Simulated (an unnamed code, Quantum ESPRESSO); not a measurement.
# 1T-NiTe2, layer by layer, part 6 of 8

What does each added layer of 1T-NiTe2 bring in screening, and what does it do to the gap?

Quantum ESPRESSO 7.5; plane-wave DFT, PBE, GBRV ultrasoft pseudopotentials; geometry by the unnamed code with PAW datasets.

So far. Step 13 (Potential by pp.x, 2 layers): The slope in the vacuum is 0.100 eV/Å for an applied 0.10 V/Å, as it should be. Step 14 (Bands along a path, 2 layers: no field): By band count these two levels touch or overlap: there is no gap, and they are no band edges.

## (16) Geometry from the unnamed code, 3 layers

Level of this step: plane-wave DFT, PBE-D3(BJ), unnamed-code PAW (unnamed code).

System of this step: 1T-NiTe2, 3 layers, AA stacking. The cell holds 9 atoms: 6 Te and 3 Ni. Cell: a = 3.780 Å, b = 3.780 Å, c = 31.112 Å, α = 90.0°, β = 90.0°, γ = 120.0°. It derives from NiTe2. Vacuum lies along c.

Contents of input.yaml:

```yaml
crystal:
  lattice:
    - [3.78, 0.0, 0.0]
    - [-1.89, 3.2735760263, 0.0]
    - [0.0, 0.0, 31.1118849831]
  atoms:
    - { symbol: Te, position: [0.6666666667, 0.3333333333, 0.2732074898] }
    - { symbol: Ni, position: [0.0, 0.0, 0.3134487298] }
    - { symbol: Te, position: [0.3333333333, 0.6666666667, 0.3536899698] }
    - { symbol: Te, position: [0.6666666667, 0.3333333333, 0.45975876] }
    - { symbol: Ni, position: [0.0, 0.0, 0.5] }
    - { symbol: Te, position: [0.3333333333, 0.6666666667, 0.54024124] }
    - { symbol: Te, position: [0.6666666667, 0.3333333333, 0.6463100302] }
    - { symbol: Ni, position: [0.0, 0.0, 0.6865512702] }
    - { symbol: Te, position: [0.3333333333, 0.6666666667, 0.7267925102] }
kpoints:
  mp_grid: { grid: [6, 6, 1] }
hamiltonian:
  xc: pbe
  dispersion: d3bj
scf:
  occupations: { method: fermi_dirac, width: 0.05 }
  convergence: { dr2_threshold: 1.0e-08 }
efield:
  axis: 3
  dipole_correction: true
  ramp_position: 0.97
  ramp_width: 0.04
relax:
  f_tol: 0.01
  cell: { fix: [c, alpha, beta] }
output:
  write_potential: true
  write_density: true
  volumetric_format: npy
```

Launch:

```sh
$ dft run input.yaml --threads 4 --pin off --max-ram 8192MiB --backend cpu --events-out ev --progress --plain --runs-dir out
```

Numbers of over 12 decimals in the logs are rounded to 6 here.

The log of the run:

```text
[...]
Crystal: 9 atoms, lattice volume = 384.982 Å³
Basis set: ecut = 420 eV, 7591 PW (Γ), exchange–correlation on 54×54×432 points (8 copies of the dense FFT grid, shifted against one another)
Bands: 90, of which v1, the nominal top of the filled ones, is band 75 counted from 1 (74 counted from 0)
Symmetry: 6 space group operations
k-points: 7 of 36 (time reversal used)
[...]
SCF iter   1: F=—  HF=-59403.846726 eV  |F-HF|=—  |Δ(HF+E_count)|=         —  Δρ=3.37e-3  dr2=5.15e-2  ethr=1.77e-3  p=0.001 e·Å  D=2.39e-4 V/Å  ΔV_dip=-0.01 eV  dr2_dipole=3.16e-4  V_vac-E_F(+/−)=4.29/4.30 eV  ⟨swp⟩=9.0  Hψ=2818  notcnv=0  defer=7
[...]
SCF iter  10: F=-59403.843073 eV  HF=-59403.843073 eV  |F-HF|=1.72e-8  |Δ(HF+E_count)|=   8.59e-9  Δρ=5.68e-7  dr2=1.34e-9  ethr=6.67e-12  p=0.000 e·Å  D=2.14e-7 V/Å  ΔV_dip=-0.00 eV  dr2_dipole=1.58e-12  V_vac-E_F(+/−)=4.28/4.28 eV  ⟨swp⟩=8.6  Hψ=3509  notcnv=0
SCF 1 converged in 10 iterations: F = -59403.843073 eV  dr2 = 1.34e-9
[...]
relax step   1: F+E_penalty+E_count = -59403.84307300 eV  Δ(F+E_penalty+E_count) = +0.000e0 eV  max|allowed force component| = 1.250e0 eV/Å  Δτ_max = 0.0000 Å  P = +1.849 GPa  Ω = 384.982 Å³  fix = [c, alpha, beta]  reactions: c +1.563 GPa  (10 SCF iters, accepted)
Crystal: 9 atoms, lattice volume = 381.905 Å³
Basis set: ecut = 420 eV, 7519 PW (Γ), exchange–correlation on 54×54×432 points (8 copies of the dense FFT grid, shifted against one another)
[...]
SCF iter  10: F=-59404.252381 eV  HF=-59404.252380 eV  |F-HF|=4.00e-8  |Δ(HF+E_count)|=   6.70e-8  Δρ=1.15e-6  dr2=3.94e-9  ethr=6.67e-12  p=-0.000 e·Å  D=-2.33e-6 V/Å  ΔV_dip=0.00 eV  dr2_dipole=1.86e-10  V_vac-E_F(+/−)=4.51/4.51 eV  ⟨swp⟩=8.3  Hψ=4285  notcnv=0
SCF 2 converged in 10 iterations: F = -59404.252381 eV  dr2 = 3.94e-9
relax step   2: F+E_penalty+E_count = -59404.25238053 eV  Δ(F+E_penalty+E_count) = -4.093e-1 eV  max|allowed force component| = 3.551e-1 eV/Å  Δτ_max = 0.1944 Å  P = -1.366 GPa  Ω = 381.905 Å³  energy of the carried Pulay correction = +3.710e-4 eV  fix = [c, alpha, beta]  reactions: c -2.696 GPa  (10 SCF iters, accepted)
Crystal: 9 atoms, lattice volume = 379.856 Å³
Basis set: ecut = 420 eV, 7471 PW (Γ), exchange–correlation on 54×54×432 points (8 copies of the dense FFT grid, shifted against one another)
[...]
SCF iter  11: F=-59404.405258 eV  HF=-59404.405258 eV  |F-HF|=2.69e-8  |Δ(HF+E_count)|=   1.38e-7  Δρ=1.58e-6  dr2=9.32e-9  ethr=6.67e-12  p=0.000 e·Å  D=7.39e-7 V/Å  ΔV_dip=-0.00 eV  dr2_dipole=1.04e-10  V_vac-E_F(+/−)=4.50/4.50 eV  ⟨swp⟩=8.3  Hψ=3754  notcnv=0
SCF 3 converged in 11 iterations: F = -59404.405258 eV  dr2 = 9.32e-9
relax step   3: F+E_penalty+E_count = -59404.40525767 eV  Δ(F+E_penalty+E_count) = -1.529e-1 eV  max|allowed force component| = 1.766e-1 eV/Å  Δτ_max = 0.1947 Å  P = -0.630 GPa  Ω = 379.856 Å³  energy of the carried Pulay correction = +6.197e-4 eV  fix = [c, alpha, beta]  reactions: c -1.920 GPa  (11 SCF iters, accepted)
[...]
relax step   4: F+E_penalty+E_count = -59404.51768031 eV  Δ(F+E_penalty+E_count) = -1.124e-1 eV  max|allowed force component| = 1.186e-1 eV/Å  Δτ_max = 0.1949 Å  P = -0.259 GPa  Ω = 382.721 Å³  energy of the carried Pulay correction = +2.723e-4 eV  fix = [c, alpha, beta]  reactions: c -1.172 GPa  (12 SCF iters, accepted)
[...]
relax step   5: F+E_penalty+E_count = -59404.58378465 eV  Δ(F+E_penalty+E_count) = -6.610e-2 eV  max|allowed force component| = 6.500e-2 eV/Å  Δτ_max = 0.1947 Å  P = -0.018 GPa  Ω = 388.067 Å³  energy of the carried Pulay correction = -3.690e-4 eV  fix = [c, alpha, beta]  reactions: c -0.409 GPa  (10 SCF iters, accepted)
[...]
relax step   6: F+E_penalty+E_count = -59404.59395776 eV  Δ(F+E_penalty+E_count) = -1.017e-2 eV  max|allowed force component| = 2.719e-2 eV/Å  Δτ_max = 0.1300 Å  P = +0.071 GPa  Ω = 393.462 Å³  energy of the carried Pulay correction = -1.007e-3 eV  fix = [c, alpha, beta]  reactions: c +0.152 GPa  (10 SCF iters, accepted)
[...]
relax step   7: F+E_penalty+E_count = -59404.59484122 eV  Δ(F+E_penalty+E_count) = -8.835e-4 eV  max|allowed force component| = 7.126e-3 eV/Å  Δτ_max = 0.0313 Å  P = -0.019 GPa  Ω = 392.757 Å³  energy of the carried Pulay correction = -9.243e-4 eV  fix = [c, alpha, beta]  reactions: c -0.036 GPa  (10 SCF iters, accepted)
[...]
SCF iter   6: F=-59404.595721 eV  HF=-59404.595721 eV  |F-HF|=1.13e-8  |Δ(HF+E_count)|=   1.69e-8  Δρ=3.79e-7  dr2=7.92e-10  ethr=6.67e-12  p=-0.000 e·Å  D=-1.79e-6 V/Å  ΔV_dip=0.00 eV  dr2_dipole=7.70e-13  V_vac-E_F(+/−)=4.61/4.61 eV  ⟨swp⟩=19.3  Hψ=4865  notcnv=0
SCF 8 converged in 6 iterations: F = -59404.595721 eV  dr2 = 7.92e-10
relax step   8: F+E_penalty+E_count = -59404.59572128 eV  Δ(F+E_penalty+E_count) = -8.801e-4 eV  max|allowed force component| = 7.207e-3 eV/Å  Δτ_max = 0.0000 Å  P = -0.020 GPa  Ω = 392.757 Å³  fix = [c, alpha, beta]  reactions: c -0.038 GPa  stress off target by 1.19e-2 GPa on what of the cell is left free  SCF on the basis re-selected at this cell (its energy is not comparable with the rows above)  (6 SCF iters)
[...]
SCF converged after 6 iterations
Free energy (F): -59404.595721 eV
[...]
Internal energy: -59404.561974 eV  (E = F + TS)
E sigma→0 (E₀):  -59404.578848 eV
Entropy (-TS):   -0.033747 eV (-3.750 meV/atom)
Fermi energy:    4.202342 eV
Dipole field:    D = -0.000003 V/Å  (p = -0.000006 e·Å, saw-weighted, corrected)
Work function:   Φ+ = 4.6058 eV   Φ− = 4.6057 eV
[...]
--- Forces (eV/Å), atoms counted from 1 ---
  atom   1  Te     0.00000000    -0.00000000     0.00716625
  atom   2  Ni     0.00000000    -0.00000000    -0.00223349
  atom   3  Te     0.00000000     0.00000000    -0.00087377
  atom   4  Te    -0.00000000     0.00000000     0.00465695
  atom   5  Ni     0.00000000     0.00000000    -0.00004154
  atom   6  Te    -0.00000000    -0.00000000    -0.00455941
  atom   7  Te     0.00000000    -0.00000000     0.00082779
  atom   8  Ni     0.00000000     0.00000000     0.00226355
  atom   9  Te     0.00000000     0.00000000    -0.00720657
  max |Σ_I F_I| component: 2.51e-7 eV/Å
--- Stress (GPa, compression-positive) ---
       -0.011855      -0.000000       0.000000
        0.000000      -0.011855      -0.000000
       -0.000000      -0.000000      -0.037674
  P = ⅓ Tr σ = -0.0205 GPa (-0.205 kbar)
--- Band table (eV; the first three rows and the last of 7) ---
  k-point 0: bands = [... 71 lower, 4.5886, 4.5886, 4.7800, 5.3912, 5.3912, 5.7270, 5.7270, 5.9617, ... 11 higher]
  k-point 1: bands = [... 71 lower, 3.7160, 3.8443, 4.0586, 4.4414, 4.8339, 5.1912, 5.4806, 5.7161, ... 11 higher]
  k-point 2: bands = [... 71 lower, 2.7694, 3.0270, 3.2615, 3.9316, 4.5375, 4.9245, 4.9430, 5.5876, ... 11 higher]
  k-point 6: bands = [... 71 lower, 2.5872, 2.5872, 2.7781, 2.7781, 4.0332, 4.0332, 4.9305, 4.9305, ... 11 higher]
--- Relaxed structure (7 steps of the walk, 7 accepted, 1 SCFs on fresh bases) ---
[...]
cell:  # Å, volume = 392.7572 Å³
    - [3.817980, 0, 0]
    - [-1.908990, 3.306467, 0]
    - [0, 0, 31.1118849831]
  atoms:
    - { symbol: Te, position: [0.666667, 0.333333, 0.292106] }
    - { symbol: Ni, position: [2.2839073852828714e-17, 0, 0.335094] }
    - { symbol: Te, position: [0.333333, 0.666667, 0.377042] }
    - { symbol: Te, position: [0.666667, 0.333333, 0.457499] }
    - { symbol: Ni, position: [0, 0, 0.500000] }
    - { symbol: Te, position: [0.333333, 0.666667, 0.542501] }
    - { symbol: Te, position: [0.666667, 0.333333, 0.622959] }
    - { symbol: Ni, position: [-2.2838801039316048e-17, 0, 0.664906] }
    - { symbol: Te, position: [0.333333, 0.666667, 0.707895] }
```

Run time: 50 s. Hardware: 4 threads of Arm Neoverse V2, shared host; peak memory 1.1 GiB; 3.2 min of CPU time.

Relaxation path:

```tsv
step	energy less that of the first step (eV)	largest force component (eV/Å)	pressure (GPa)	volume (Å³)
1	0.0000	1.2500	1.85	384.98
2	-0.4093	0.3551	-1.37	381.90
3	-0.5622	0.1766	-0.63	379.86
4	-0.6746	0.1186	-0.26	382.72
5	-0.7407	0.0650	-0.02	388.07
6	-0.7509	0.0272	0.07	393.46
7	-0.7518	0.0071	-0.02	392.76
8*	-0.7526	0.0072	-0.02	392.76
```

Relaxation steps marked * repeat the geometry before them on a plane-wave basis chosen anew for their cell, so energy and pressure can jump there.

```tsv
cell as run	before	after	change
a (Å)	3.780	3.818	+1.0 %
b (Å)	3.780	3.818	+1.0 %
```

The atoms that moved most (Å, along periodic axes as changes of fractional coordinates times the final cell, across vacuum about the mean position):

```tsv
atom	dx	dy	dz	length
Te3	0.000	0.000	0.727	0.727
Te7	0.000	0.000	-0.727	0.727
Ni2	0.000	0.000	0.673	0.673
Ni8	0.000	0.000	-0.673	0.673
Te1	0.000	0.000	0.588	0.588
Te9	0.000	0.000	-0.588	0.588
Te4	0.000	0.000	-0.070	0.070
Te6	0.000	0.000	0.070	0.070
```

Numbers from this step:

- free energy: -59404.5957 eV
- energy at zero smearing: -59404.5788 eV
- smearing term TS: 0.03375 eV
- Fermi energy: 4.202 eV
- work function of the upper face: 4.606 eV
- work function of the lower face: 4.606 eV
- dipole along the normal: -5.70e-6 e·Å

## (17) Ground state, 3 layers: no field

Level of this step: plane-wave DFT, PBE, GBRV ultrasoft pseudopotentials (Quantum ESPRESSO 7.5).

Contents of n3.f0.in:

```
&control
  prefix = 'n3.f0'
  outdir = './out'
  pseudo_dir = './pseudo'
  calculation = 'scf'
  tprnfor = .true.
  tefield = .true.
  dipfield = .true.
/
&system
  ibrav = 0
  nat = 9
  ntyp = 2
  ecutwfc = 40
  ecutrho = 200
  occupations = 'smearing'
  smearing = 'fd'
  degauss = 0.004
  edir = 3
  emaxpos = 0.97
  eopreg = 0.04
  eamp = 0.0
  nbnd = 49
/
&electrons
  conv_thr = 1e-09
  mixing_beta = 0.4
  electron_maxstep = 120
  mixing_mode = 'plain'
/
ATOMIC_SPECIES
  Te  127.6000  te_pbe_v1.uspp.F.UPF
  Ni  58.6934  ni_pbe_v1.4.uspp.F.UPF
CELL_PARAMETERS angstrom
  3.81797972329378 0.00000000000000 -0.00000000000000
  -1.90898986164689 3.30646743150630 0.00000000000000
  -0.00000000000000 0.00000000000000 31.11188498310000
ATOMIC_POSITIONS crystal
  Te  0.666666666667 0.333333333333 0.292105571035
  Ni  0.000000000000 -0.000000000000 0.335094067506
  Te  0.333333333333 0.666666666667 0.377041836104
  Te  0.666666666667 0.333333333333 0.457498518459
  Ni  -0.000000000000 -0.000000000000 0.499999781012
  Te  0.333333333333 0.666666666667 0.542500582256
  Te  0.666666666667 0.333333333333 0.622958519271
  Ni  -0.000000000000 0.000000000000 0.664906191048
  Te  0.333333333333 0.666666666667 0.707894933307
K_POINTS automatic
  6 6 1 0 0 0
```

Launch:

```sh
$ OMP_NUM_THREADS=1 mpirun -n 4 pw.x -nk 2 -in n3.f0.in > n3.f0.out
```

The log of the run:

```text
[banner, memory and clock lines left out]
Program PWSCF v.7.5 starts
[...]
number of electrons       =        90.00
     number of Kohn-Sham states=           49
     kinetic-energy cutoff     =      40.0000  Ry
     charge density cutoff     =     200.0000  Ry
[...]
number of k points=    20  Fermi-Dirac smearing, width (Ry)=  0.0040
[...]
Dense  grid:   126589 G-vectors     FFT dimensions: (  36,  36, 270)
[...]
negative rho (up, down):  1.641E-03 0.000E+00
[...]
Starting wfcs are   63 randomized atomic wfcs
[...]
negative rho (up, down):  7.467E-05 0.000E+00
[...]
estimated scf accuracy    <     143.88068488 Ry
[...]
negative rho (up, down):  9.246E-05 0.000E+00
[...]
estimated scf accuracy    <     151.60848521 Ry
[...]
negative rho (up, down):  9.638E-05 0.000E+00
[...]
estimated scf accuracy    <     411.91571591 Ry
[...]
negative rho (up, down):  1.022E-04 0.000E+00
[...]
estimated scf accuracy    <     332.18061712 Ry
[...]
negative rho (up, down):  1.131E-04 0.000E+00
[...]
estimated scf accuracy    <      36.13035373 Ry
[...]
negative rho (up, down):  1.749E-04 0.000E+00
[...]
estimated scf accuracy    <       4.74811465 Ry
[...]
negative rho (up, down):  6.074E-04 0.000E+00
[...]
estimated scf accuracy    <       1.69766784 Ry
[...]
negative rho (up, down):  1.259E-03 0.000E+00
[...]
estimated scf accuracy    <       1.81663336 Ry
[...]
negative rho (up, down):  3.216E-04 0.000E+00
[...]
estimated scf accuracy    <       1.91052807 Ry
[...]
negative rho (up, down):  1.095E-03 0.000E+00
[...]
estimated scf accuracy    <       4.98095143 Ry
[...]
negative rho (up, down):  1.230E-03 0.000E+00
[...]
estimated scf accuracy    <       3.80886119 Ry
[...]
negative rho (up, down):  1.827E-03 0.000E+00
[...]
estimated scf accuracy    <       3.01580980 Ry
[...]
negative rho (up, down):  1.711E-03 0.000E+00
[...]
estimated scf accuracy    <       1.26492162 Ry
[...]
negative rho (up, down):  1.990E-03 0.000E+00
[...]
estimated scf accuracy    <       0.53198827 Ry
[...]
negative rho (up, down):  1.777E-03 0.000E+00
[...]
estimated scf accuracy    <       1.24940233 Ry
[...]
negative rho (up, down):  1.470E-03 0.000E+00
[...]
estimated scf accuracy    <       0.03387532 Ry
[...]
negative rho (up, down):  1.275E-03 0.000E+00
[...]
estimated scf accuracy    <       0.02979224 Ry
[...]
negative rho (up, down):  1.228E-03 0.000E+00
[...]
estimated scf accuracy    <       0.00382995 Ry
[...]
negative rho (up, down):  1.325E-03 0.000E+00
[...]
estimated scf accuracy    <       0.00071341 Ry
[...]
negative rho (up, down):  1.341E-03 0.000E+00
[...]
estimated scf accuracy    <       0.00141372 Ry
[...]
negative rho (up, down):  1.338E-03 0.000E+00
[...]
estimated scf accuracy    <       0.00036418 Ry
[...]
negative rho (up, down):  1.350E-03 0.000E+00
[...]
estimated scf accuracy    <       0.00050541 Ry
[...]
negative rho (up, down):  1.368E-03 0.000E+00
[...]
estimated scf accuracy    <       0.00005416 Ry
[...]
negative rho (up, down):  1.379E-03 0.000E+00
[...]
estimated scf accuracy    <       0.00005520 Ry
[...]
negative rho (up, down):  1.386E-03 0.000E+00
[...]
estimated scf accuracy    <       0.00004483 Ry
[...]
negative rho (up, down):  1.389E-03 0.000E+00
[...]
estimated scf accuracy    <       0.00000238 Ry
[...]
negative rho (up, down):  1.391E-03 0.000E+00
[...]
estimated scf accuracy    <       0.00000060 Ry
[...]
negative rho (up, down):  1.390E-03 0.000E+00
[...]
estimated scf accuracy    <       0.00000030 Ry
[...]
negative rho (up, down):  1.390E-03 0.000E+00
[...]
estimated scf accuracy    <       0.00000009 Ry
[...]
negative rho (up, down):  1.389E-03 0.000E+00
[...]
estimated scf accuracy    <       0.00000001 Ry
[...]
negative rho (up, down):  1.390E-03 0.000E+00
[...]
estimated scf accuracy    <       0.00000003 Ry
[...]
negative rho (up, down):  1.390E-03 0.000E+00
[...]
estimated scf accuracy    <          8.8E-09 Ry
[...]
negative rho (up, down):  1.390E-03 0.000E+00
[...]
Total length         56.4412 bohr
[...]
estimated scf accuracy    <          2.5E-09 Ry
[...]
negative rho (up, down):  1.390E-03 0.000E+00
[...]
Computed dipole along edir(3) :
        Dipole               -0.0000 Ry au,         -0.0000 Debye
        Dipole field         -0.0000 Ry au,
        Potential amp.        0.0000 Ry
        Total length         56.4412 bohr
[...]
the Fermi energy is     2.7598 ev
!    total energy              =   -1188.92914287 Ry
     estimated scf accuracy    <          4.5E-10 Ry
     smearing contrib. (-TS)   =      -0.00289404 Ry
     internal energy E=F+TS    =   -1188.92624882 Ry
[...]
one-electron contribution =   -7013.36525945 Ry
     hartree contribution      =    3523.17349730 Ry
     xc contribution           =    -193.64918332 Ry
     ewald contribution        =    2494.91469665 Ry
     electric field correction =       0.00000000 Ry
     convergence has been achieved in  34 iterations
     negative rho (up, down):  1.390E-03 0.000E+00
[...]
Total force =     0.018359     Total SCF correction =     0.000091
[...]
```

Hardware: 4 MPI ranks.

This step gave:

* free energy: -16176.2051 eV
* energy at zero smearing: -16176.1854 eV
* Fermi energy: 2.760 eV
* dipole along the normal: 0 e·Å
* valence top, on the run's zero: 3.940 eV
* conduction bottom, on the run's zero: 2.585 eV

By band count these two levels touch or overlap: there is no gap, and they are no band edges.

## (18) Electrostatic potential, 3 layers

Contents of n3.f0.pot.in:

```
&inputpp
  prefix = 'n3.f0'
  outdir = './out'
  filplot = 'n3.f0.pot.dat'
  plot_num = 11
/
```

Launch:

```sh
$ OMP_NUM_THREADS=1 mpirun -n 4 pp.x -in n3.f0.pot.in > n3.f0.pot.out
```

Hardware: 4 MPI ranks.

Read from the output:

| Quantity | Value |
| --- | --- |
| work function of the upper face | 4.621 eV |
| slope of the potential above | 1.23e-4 eV/Å |
| upper vacuum line continued to the top atoms, over the Fermi level | 4.620 eV |
| work function of the lower face | 4.621 eV |
| slope of the potential below | -1.05e-4 eV/Å |
| lower vacuum line continued to the bottom atoms, over the Fermi level | 4.620 eV |

(Continued in part 7 of 8.)

[Logs are printed without paths, hosts, clocks, repeated set-up lines and the standing remarks that a program may print on its own settings, such as how far it seeks lower states.]

[Hosts, paths, dates, database ids (printed as entryN), source tags and the programs' standing remarks are cut or masked in the printed files.]

[Maps of the electrostatic potential energy from the unnamed code leave out the sawtooth potential of an applied field or a dipole correction, so their vacuum need not be flat; planar profiles and work functions include it.]
